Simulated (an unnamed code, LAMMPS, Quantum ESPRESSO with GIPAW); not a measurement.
# NMR parameters of a model of phosphate glass, P6ZnO16

Which local units give which NMR lines? A small periodic model is made and every site computed. The system is a phosphate glass of 23 atoms, P6ZnO16.

### 1. Making the glass

A glass has no crystal structure to start from, so one is made by melting and cooling. A pair potential does this.

3 P2O5 and 1 ZnO are placed at random in a cube, melted at 3000 K and cooled at 10 K/ps under a pair potential with partial charges, then annealed from 600 K and put through a short minimisation. The parameters are a working set for making starting structures, not a validated force field for this composition.

Contents of glass.data:

```
glass

23 atoms
3 atom types

0 6.8328 xlo xhi
0 6.8328 ylo yhi
0 6.8328 zlo zhi

Masses

1 30.974 # P
2 65.380 # Zn
3 15.999 # O

Atoms # charge

1 1 3.0000 1.9098 3.5504 6.7158
2 1 3.0000 5.8267 2.7726 5.6206
3 1 3.0000 5.2560 0.7089 3.0700
4 1 3.0000 0.5726 3.2770 4.3119
5 1 3.0000 5.9571 5.3920 3.4853
6 1 3.0000 3.0674 6.6093 4.5520
7 2 1.2000 1.3943 5.9724 4.2818
8 3 -1.2000 3.0622 5.1685 6.1194
9 3 -1.2000 2.0564 6.5594 1.5017
10 3 -1.2000 2.4566 1.4072 5.9499
11 3 -1.2000 6.7600 6.7354 2.2233
12 3 -1.2000 3.8274 3.5881 4.2723
13 3 -1.2000 5.2071 0.7100 0.6482
14 3 -1.2000 2.1646 0.6453 3.2904
15 3 -1.2000 0.2471 1.9602 2.4349
16 3 -1.2000 4.5610 4.3233 2.5668
17 3 -1.2000 4.0093 1.0621 1.8914
18 3 -1.2000 6.3858 3.3699 0.4877
19 3 -1.2000 6.1880 5.1090 0.9805
20 3 -1.2000 6.0607 5.8038 5.3654
21 3 -1.2000 0.9040 4.3339 2.2661
22 3 -1.2000 1.9109 2.5969 2.1897
23 3 -1.2000 2.6838 4.8592 3.0934
```

Contents of in.glass:

```
units metal
atom_style charge
boundary p p p
read_data glass.data
pair_style hybrid/overlay coul/dsf 0.25 8.0 pedone 5.5
pair_coeff * * coul/dsf
pair_coeff 1 1 pedone 0 1 1 20 # P-P
pair_coeff 1 2 pedone 0 1 1 20 # P-Zn
pair_coeff 1 3 pedone 0.831326 2.585833 1.80079 1 # P-O
pair_coeff 2 2 pedone 0 1 1 20 # Zn-Zn
pair_coeff 2 3 pedone 0.001221 3.150679 2.85185 1 # Zn-O
pair_coeff 3 3 pedone 0.042395 1.379316 3.618701 22 # O-O
neigh_modify every 1 delay 0 check yes one 4000
minimize 1e-6 1e-6 300 3000
reset_timestep 0
timestep 0.001
velocity all create 3000 379 mom yes rot yes
thermo_style custom step temp pe press vol density
thermo 5000
fix 1 all nvt temp 3000 3000 0.1
run 20000
unfix 1
timestep 0.002
thermo 11250
dump 1 all custom 27000 quench.dump id type xs ys zs
dump_modify 1 sort id
fix 2 all nvt temp 3000 300 0.1
run 135000
unfix 2
undump 1
thermo 2500
fix 3 all npt temp 600 300 0.1 iso 1.0 1.0 1.0
run 15000
unfix 3
fix 4 all box/relax iso 0.0
minimize 1e-10 1e-8 2000 20000
write_dump all custom final.dump id type xs ys zs modify sort id
```

Run with:

```bash
$ lmp -in in.glass -log none -nocite
```

Numbers of over 12 decimals in the logs are rounded to 6 here.

What it wrote:

```text
LAMMPS
  orthogonal box = (0 0 0) to (6.8328 6.8328 6.8328)
  23 atoms
   Step          Temp          E_pair         E_mol          TotEng         Press
         0   0             -193.36582      0             -193.36582      212271.36
        99   0             -493.95705      0             -493.95705      24145.096
Minimization stats:
  Stopping criterion = linesearch alpha is zero
  Energy initial, next-to-last, final =
     -193.365818935386  -493.957050801606  -493.957050801606
   Step          Temp          PotEng         Press          Volume        Density
         0   3000          -493.95705      52709.919      319.004        2.6402134
      5000   2969.5106     -484.78655     -30910.214      319.004        2.6402134
     10000   2809.0973     -481.55149      127312.68      319.004        2.6402134
     15000   2677.8105     -487.12709      24534.239      319.004        2.6402134
     20000   3688.0319     -486.86471      27845.626      319.004        2.6402134
   Step          Temp          PotEng         Press          Volume        Density
     20000   3688.0319     -486.86471      27845.626      319.004        2.6402134
     22500   2830.1096     -489.52094      16681.552      319.004        2.6402134
     33750   2653.2148     -487.2295       46831.753      319.004        2.6402134
     45000   3226.3732     -485.83604     -49755.464      319.004        2.6402134
     56250   2899.7473     -488.44066      14372.661      319.004        2.6402134
     67500   2288.6717     -490.61745     -6868.1907      319.004        2.6402134
     78750   2237.6901     -491.92344      70473.302      319.004        2.6402134
     90000   1730.8748     -491.55711     -14176.332      319.004        2.6402134
    101250   1310.242      -491.72639     -18672.296      319.004        2.6402134
    112500   961.49114     -493.42553      22702.75       319.004        2.6402134
    123750   926.41746     -494.51252     -31432.706      319.004        2.6402134
    135000   671.75233     -494.19247     -46274.211      319.004        2.6402134
    146250   522.77173     -495.56387      1141.6308      319.004        2.6402134
    155000   249.92524     -496.01294     -26934.795      319.004        2.6402134
   Step          Temp          PotEng         Press          Volume        Density
    155000   249.92524     -496.01294     -26934.795      319.004        2.6402134
    157500   539.10085     -495.18732     -14292.01       315.53614      2.6692303
    160000   406.26718     -495.23141     -32331.791      319.31828      2.6376148
    162500   385.20243     -495.52833     -37246.869      316.04836      2.6649043
    165000   304.00799     -495.58248     -8581.7565      315.60416      2.668655
    167500   374.34602     -495.95114     -11498.061      315.96106      2.6656406
    170000   354.66156     -495.9991      -19998.382      316.36435      2.6622425
WARNING: Energy due to 1 extra global DOFs will be included in minimizer energies
   Step          Temp          PotEng         Press          Volume        Density
    170000   354.66156     -495.9991      -19998.382      316.36435      2.6622425
    170067   354.66156     -496.69521      3527.1269      312.80443      2.6925406
Minimization stats:
  Stopping criterion = linesearch alpha is zero
  Energy initial, next-to-last, final =
     -495.999103307332  -496.695206012106  -496.695206012106
```

### 2. Relaxation by DFT

NMR parameters follow bond lengths and angles closely, so the start is relaxed by DFT first. Cell and atoms are free.

This step: DFT, PBEsol, plane waves, PAW, scalar-relativistic, relaxation; PAW set soft_1 (unnamed code).

Contents of input.yaml:

```yaml
crystal:
  lattice:
    - [6.7882469023, 0.0, 0.0]
    - [0.0, 6.7882469023, 0.0]
    - [0.0, 0.0, 6.7882469023]
  atoms:
    - { symbol: P, position: [0.093705, 0.11965, 0.036023] }
    - { symbol: P, position: [0.426784, 0.969141, 0.752404] }
    - { symbol: P, position: [0.195636, 0.425793, 0.361984] }
    - { symbol: P, position: [0.63794, 0.492985, 0.40695] }
    - { symbol: P, position: [0.944519, 0.797296, 0.322676] }
    - { symbol: P, position: [0.665944, 0.60264, 0.853565] }
    - { symbol: Zn, position: [0.85968, 0.168362, 0.616189] }
    - { symbol: O, position: [0.877756, 0.63052, 0.903716] }
    - { symbol: O, position: [0.339867, 0.861084, 0.580293] }
    - { symbol: O, position: [0.93394, 0.178098, 0.899405] }
    - { symbol: O, position: [0.921016, 0.905315, 0.512702] }
    - { symbol: O, position: [0.271167, 0.036344, 0.912752] }
    - { symbol: O, position: [0.163515, 0.278082, 0.187769] }
    - { symbol: O, position: [0.560554, 0.810731, 0.854237] }
    - { symbol: O, position: [0.113858, 0.344441, 0.548958] }
    - { symbol: O, position: [0.009467, 0.95309, 0.171246] }
    - { symbol: O, position: [0.746346, 0.674833, 0.311426] }
    - { symbol: O, position: [0.09116, 0.623031, 0.316837] }
    - { symbol: O, position: [0.549181, 0.135825, 0.677273] }
    - { symbol: O, position: [0.649429, 0.54034, 0.632274] }
    - { symbol: O, position: [0.417223, 0.467515, 0.37392] }
    - { symbol: O, position: [0.760432, 0.314934, 0.367131] }
    - { symbol: O, position: [0.549402, 0.474131, 0.987881] }
  symmetry: { detect: false }
kpoints:
  mp_grid: { grid: [2, 2, 2] }
scf:
  occupations: { method: fermi_dirac, width: 0.05 }
hamiltonian:
  xc: pbesol
  pseudopotentials: { kind: paw, paw: { folder: soft_1 }, xc_functional: pbe }
output:
  forces: true
  stress: true
relax:
  f_tol: 0.04
  max_steps: 160
  escape_saddle: false
  cell: { stress_tol: 0.4, fix: [] }
```

Run with:

```bash
$ dft run input.yaml --threads 4 --pin off --max-ram 14336MiB --backend cpu --events-out ev --progress --plain --runs-dir out
```

What it wrote:

```text
Engine: dft, aarch64-unknown-linux-gnu
Pseudopotentials: kind: paw
Pseudopotential: P, paw, valence charge 5, recommended cutoff 420 eV (normal), soft_1/P.paw
Pseudopotential: Zn, paw, valence charge 12, recommended cutoff 420 eV (normal), soft_1/Zn.paw
Pseudopotential: O, paw, valence charge 6, recommended cutoff 420 eV (normal), soft_1/O.paw
Functional definition: PBEsol
  exchange = pbesol_x
  correlation = pbesol_c
Crystal: 23 atoms, lattice volume = 312.804 Å³
Basis set: ecut = 420 eV, 6043 PW (Γ), exchange–correlation on 96×96×96 points (8 copies of the dense FFT grid, shifted against one another)
Bands: 92, of which v1, the nominal top of the filled ones, is band 69 counted from 1 (68 counted from 0)
Symmetry: 1 space group operations
k-points: 8
Non-local potential: P, projectors of the file, l = 0: 2, l = 1: 2, l = 2: 1
Non-local potential: Zn, projectors of the file, l = 0: 2, l = 1: 2, l = 2: 3, l = 3: 1
Non-local potential: O, projectors of the file, l = 0: 2, l = 1: 2, l = 2: 1
PAW form: soft (Blöchl's): semilocal exchange-correlation on the pseudo side does not see the compensation charge
PAW frozen core: P, regenerated for the run's functional, and the local potential with it (the file was generated under x = pbe(κ = 0.804, μ = 0.219515), c = pbe(β = 0.066725))
PAW frozen core: Zn, regenerated for the run's functional, and the local potential with it (the file was generated under x = pbe(κ = 0.804, μ = 0.219515), c = pbe(β = 0.066725))
PAW frozen core: O, regenerated for the run's functional, and the local potential with it (the file was generated under x = pbe(κ = 0.804, μ = 0.219515), c = pbe(β = 0.066725))
PAW one-centre angular grid: P, 110 points (default); XC on 64 Gauss nodes
PAW one-centre angular grid: Zn, 590 points (default); XC on 64 Gauss nodes
PAW one-centre angular grid: O, 110 points (default); XC on 64 Gauss nodes
Initial density: superposition of atomic densities (chi_scale 0.1, normalization cell, long waves kept (reshape's long-wave potential 0.44 eV rms))
Initial wavefunctions: pseudopotential atomic-orbital guess
Functional: x = pbesol(κ = 0.804, μ = 0.123457), c = pbesol(β = 0.046)
SCF iter   1: F=—  HF=-16711.085839 eV  |F-HF|=—  |Δ(HF+E_count)|=         —  Δρ=1.23e-1  dr2=4.67e1  ethr=3.10e-3  ⟨swp⟩=7.0  Hψ=3810  notcnv=0  defer=81
preconditioner: auto → Resta (q_TF=auto, 2.380 Å⁻¹)  ε∞=3.0  [insulator: Δε(μ)=4.153 eV  Ē_g=17.617 eV  σ=0.050 eV  W_gap=1.00  n_scr=80 (ndim 8)  ℏωp=24.7 eV  f_vac=0.148  D(μ)=0.00/eV (n_scr^D=0)  ε∞_Penn≈3.0]
SCF iter   2: F=—  HF=-16697.652891 eV  |F-HF|=—  |Δ(HF+E_count)|=    1.34e1  Δρ=4.36e-2  dr2=4.18e0  ethr=3.10e-3  ⟨swp⟩=4.6  Hψ=1870  notcnv=0  defer=135
SCF iter   3: F=—  HF=-16696.417146 eV  |F-HF|=—  |Δ(HF+E_count)|=    1.24e0  Δρ=1.95e-2  dr2=1.15e0  ethr=3.03e-3  ⟨swp⟩=3.1  Hψ=1232  notcnv=0  defer=137
SCF iter   4: F=—  HF=-16696.181945 eV  |F-HF|=—  |Δ(HF+E_count)|=   2.35e-1  Δρ=8.82e-3  dr2=1.52e-1  ethr=8.34e-4  ⟨swp⟩=5.1  Hψ=1212  notcnv=0  defer=137
SCF iter   5: F=—  HF=-16696.165438 eV  |F-HF|=—  |Δ(HF+E_count)|=   1.65e-2  Δρ=2.15e-3  dr2=1.61e-2  ethr=1.10e-4  ⟨swp⟩=3.4  Hψ=1449  notcnv=0  defer=137
SCF iter   6: F=—  HF=-16696.171907 eV  |F-HF|=—  |Δ(HF+E_count)|=   6.47e-3  Δρ=1.68e-3  dr2=7.23e-3  ethr=1.17e-5  ⟨swp⟩=2.9  Hψ=1176  notcnv=0  defer=137
SCF iter   7: F=—  HF=-16696.171040 eV  |F-HF|=—  |Δ(HF+E_count)|=   8.67e-4  Δρ=4.41e-4  dr2=6.29e-4  ethr=5.24e-6  ⟨swp⟩=3.6  Hψ=1391  notcnv=0  defer=137
SCF iter   8: F=—  HF=-16696.171795 eV  |F-HF|=—  |Δ(HF+E_count)|=   7.54e-4  Δρ=1.80e-4  dr2=1.14e-4  ethr=4.56e-7  ⟨swp⟩=2.1  Hψ=979  notcnv=0  defer=137
SCF iter   9: F=—  HF=-16696.171897 eV  |F-HF|=—  |Δ(HF+E_count)|=   1.03e-4  Δρ=1.58e-4  dr2=5.88e-5  ethr=8.23e-8  ⟨swp⟩=3.4  Hψ=1329  notcnv=0  defer=137
[...]
SCF converged after 5 iterations
Free energy (F): -16699.894197 eV
Harris-Foulkes:  -16699.894197 eV  (|F-HF|=1.40e-8)
Internal energy: -16699.894197 eV  (E = F + TS)
E sigma→0 (E₀):  -16699.894197 eV
Fermi energy:    4.192437 eV
--- Per-component energies (eV) ---
  E_band       = -820.664854
  E_kinetic    = 3328.364756
  E_local      = -12338.608460  (includes V_loc(G=0)·N_el)
  E_nonlocal   = 1849.626801
  E_hartree    = 4695.788798
  E_xc         = -1649.542322
  E_vxc        = -1878.259174  (∫ρ·V_xc dr)
  E_paw        = -7640.495482  (= ΣΔE_a)
  E_vpaw       = -1173.382772  (= ΣTr[D̂ρ^β])
  E_aug_tail   = 0.012312  (compensation charges beyond the density's cutoff)
  E_ewald      = -4946.679139
  E_core_change = 1.638539  (= ΣΔE_core)
  E_smearing   = -0.000000  (= −TS)
  E_closure    = 0.000000  (closes the sum)
  Σ components = -16699.894197   (vs F -16699.894197, Δ=0.00e0)
--- Forces (eV/Å), atoms counted from 1 ---
  atom   1  P      0.00842541    -0.00383252     0.00255726
  atom   2  P      0.02179155     0.00608591     0.00941267
  atom   3  P     -0.00883020    -0.03345516    -0.02267930
  atom   4  P      0.02154202    -0.03960671     0.00313979
  atom   5  P     -0.00324712     0.01525214     0.00666078
  atom   6  P      0.01341316     0.02579427    -0.01064321
  atom   7  Zn    -0.00375934     0.00709088     0.00231823
  atom   8  O     -0.00626043     0.00331527     0.00404432
  atom   9  O     -0.00842587     0.00355248    -0.00881832
  atom  10  O      0.00405890    -0.00185233    -0.00712417
  atom  11  O      0.00288057    -0.00296814    -0.00671450
  atom  12  O     -0.01392570     0.00535536     0.00901709
  atom  13  O      0.00146369     0.01086573     0.02497589
  atom  14  O      0.00266623    -0.02934810    -0.01667632
[...]
atom  19  O     -0.01959281    -0.01196806     0.00538108
  atom  20  O     -0.01206423     0.00079221     0.02405910
  atom  21  O     -0.01177625     0.00415768    -0.00960883
  atom  22  O     -0.00023241     0.02781526    -0.01717606
  atom  23  O     -0.01397137    -0.00840690     0.01447094
  max |Σ_I F_I| component: 1.12e-5 eV/Å
--- Stress (GPa, compression-positive) ---
        0.014345       0.032049       0.097739
        0.032051       0.017660       0.045458
        0.097739       0.045455       0.234009
  P = ⅓ Tr σ = 0.0887 GPa (0.887 kbar)
--- Relaxed structure (53 steps of the walk, 49 accepted, 2 SCFs on fresh bases) ---
  F+E_penalty+E_count = -16699.89419699 eV   max|allowed force component| = 3.961e-2 eV/Å   (the final SCF, on the basis selected at the relaxed cell)
  cell:  # Å, volume = 329.9268 Å³
    - [6.645265, -0.184906, 0.497804]
    - [-0.184906, 6.894393, 0.304289]
    - [0.497804, 0.304289, 7.258632]
  atoms:
    - { symbol: P, position: [0.144957, 0.116636, 0.057002] }
    - { symbol: P, position: [0.489385, 1.001605, 0.798050] }
    - { symbol: P, position: [0.198481, 0.408901, 0.339502] }
    - { symbol: P, position: [0.612611, 0.509454, 0.411247] }
    - { symbol: P, position: [0.968582, 0.752227, 0.298377] }
    - { symbol: P, position: [0.545048, 0.571226, 0.802299] }
    - { symbol: Zn, position: [0.881009, 0.306836, 0.721681] }
    - { symbol: O, position: [0.769114, 0.546830, 0.797165] }
    - { symbol: O, position: [0.369989, 1.040215, 0.646414] }
    - { symbol: O, position: [1.030259, 0.228558, 0.933959] }
    - { symbol: O, position: [0.996779, 0.804939, 0.482269] }
    - { symbol: O, position: [0.359777, 0.048877, 1.004043] }
    - { symbol: O, position: [0.162580, 0.216139, 0.246005] }
    - { symbol: O, position: [0.490012, 0.774582, 0.870761] }
    - { symbol: O, position: [0.128240, 0.384166, 0.540886] }
    - { symbol: O, position: [0.012260, 0.915041, 0.130491] }
    - { symbol: O, position: [0.742555, 0.677734, 0.269952] }
    - { symbol: O, position: [0.102717, 0.576139, 0.222388] }
    - { symbol: O, position: [0.701840, 0.082043, 0.799223] }
    - { symbol: O, position: [0.509242, 0.612531, 0.577134] }
    - { symbol: O, position: [0.435367, 0.465489, 0.290245] }
    - { symbol: O, position: [0.734131, 0.342786, 0.450470] }
    - { symbol: O, position: [0.393586, 0.421226, 0.898048] }
```

Wall time 3.6 min (4 threads of Arm Neoverse V1, shared host); peak memory 0.96 GiB; 14 min of CPU time.

Relaxation path (22 of 55):

| step | energy less that of the first step (eV) | largest force component (eV/Å) | pressure (GPa) | volume (Å³) |
| --- | --- | --- | --- | --- |
| 1 | 0.0000 | 4.8475 | -0.27 | 312.80 |
| 4 | -2.2291 | 1.0584 | 1.45 | 295.19 |
| 6 | -2.4290 | 1.0103 | 0.21 | 304.19 |
| 9 | -2.7171 | 0.6616 | -0.95 | 308.23 |
| 11 | -2.9137 | 0.8234 | -0.97 | 309.14 |
| 14 | -3.1891 | 0.6987 | 0.10 | 308.44 |
| 16 | -3.2000 | 0.6543 | 0.13 | 312.09 |
| 19 | -3.3234 | 0.1834 | 0.13 | 312.01 |
| 22 | -3.3379 | 0.4048 | 0.33 | 316.53 |
| 24 | -3.3667 | 0.1273 | -0.15 | 318.79 |
| 27 | -3.4034 | 0.2427 | 0.18 | 323.65 |
| 29 | -3.4019 | 0.4873 | -0.78 | 325.94 |
| 32 | -3.4441 | 0.1028 | -0.02 | 324.59 |
| 34 | -3.4492 | 0.0472 | 0.03 | 324.78 |
| 37 | -3.4600 | 0.1377 | -0.16 | 325.34 |
| 40 | -3.4837 | 0.1561 | 0.05 | 325.08 |
| 42 | -3.5058 | 0.3235 | -0.47 | 325.03 |
| 45 | -3.5409 | 0.1239 | -0.15 | 323.61 |
| 47 | -3.5425 | 0.1478 | -0.03 | 323.59 |
| 50 | -3.6852 | 0.1525 | -0.19 | 328.74 |
| 52 | -3.6929 | 0.0849 | 0.00 | 330.07 |
| 55* | -3.7224 | 0.0396 | 0.09 | 329.93 |

Relaxation steps marked * repeat the geometry before them on a plane-wave basis chosen anew for their cell, so energy and pressure can jump there. Other such steps can lie between the rows shown. Relaxation steps 29, 33, 39, 51 were tried and not accepted.

| cell as run | before | after | change |
| --- | --- | --- | --- |
| a (Å) | 6.788 | 6.666 | -1.8 % |
| b (Å) | 6.788 | 6.904 | +1.7 % |
| c (Å) | 6.788 | 7.282 | +7.3 % |
| α (°) | 90.00 | 85.19 | -5.3 % |
| β (°) | 90.00 | 81.87 | -9.0 % |
| γ (°) | 90.00 | 92.93 | +3.3 % |
| volume (Å³/atom) | 13.60 | 14.34 | +5.5 % |

The atoms that moved most (Å, as changes of fractional coordinates times the final cell):

| atom | dx | dy | dz | length |
| --- | --- | --- | --- | --- |
| O19 | 1.085 | -0.362 | 0.945 | 1.484 |
| O9 | 0.200 | 1.250 | 0.549 | 1.380 |
| O23 | -1.070 | -0.363 | -0.746 | 1.354 |
| Zn7 | 0.169 | 0.983 | 0.818 | 1.290 |
| O8 | -0.760 | -0.589 | -0.853 | 1.285 |
| O20 | -0.972 | 0.507 | -0.448 | 1.185 |
| P6 | -0.823 | -0.210 | -0.442 | 0.957 |
| O12 | 0.632 | 0.098 | 0.711 | 0.956 |

The relaxed structure:

```cif
data_structure
_symmetry_space_group_name_H-M 'P 1'
_symmetry_Int_Tables_number 1
_cell_length_a 6.6664
_cell_length_b 6.9036
_cell_length_c 7.2820
_cell_angle_alpha 85.191
_cell_angle_beta 81.870
_cell_angle_gamma 92.930
_cell_volume 329.93
loop_
_atom_site_label
_atom_site_type_symbol
_atom_site_fract_x
_atom_site_fract_y
_atom_site_fract_z
_atom_site_occupancy
P1 P 0.14496 0.11664 0.05700 1
P2 P 0.48938 0.00160 0.79805 1
P3 P 0.19848 0.40890 0.33950 1
P4 P 0.61261 0.50945 0.41125 1
P5 P 0.96858 0.75223 0.29838 1
P6 P 0.54505 0.57123 0.80230 1
Zn7 Zn 0.88101 0.30684 0.72168 1
O8 O 0.76911 0.54683 0.79716 1
O9 O 0.36999 0.04021 0.64641 1
O10 O 0.03026 0.22856 0.93396 1
O11 O 0.99678 0.80494 0.48227 1
O12 O 0.35978 0.04888 0.00404 1
O13 O 0.16258 0.21614 0.24600 1
O14 O 0.49001 0.77458 0.87076 1
O15 O 0.12824 0.38417 0.54089 1
O16 O 0.01226 0.91504 0.13049 1
O17 O 0.74256 0.67773 0.26995 1
O18 O 0.10272 0.57614 0.22239 1
O19 O 0.70184 0.08204 0.79922 1
O20 O 0.50924 0.61253 0.57713 1
O21 O 0.43537 0.46549 0.29025 1
O22 O 0.73413 0.34279 0.45047 1
O23 O 0.39359 0.42123 0.89805 1
```

(Part 1 of 3 ends here.)

[Banner, clock, file and message-heading lines were taken out of the pw.x and gipaw.x logs.]

[Logs are printed without paths, hosts, clocks, repeated set-up lines and the standing remarks that a program may print on its own settings, such as how far it seeks lower states.]

[Hosts, paths, dates, database ids (printed as entryN), source tags and the programs' standing remarks are cut or masked in the printed files.]

[Where a shifted k mesh is named, it is that of the shielding runs; field gradients and relaxations by the unnamed code can have run on the unshifted mesh.]

[This study's Quantum ESPRESSO runs used a patched development version (8.0dev).]
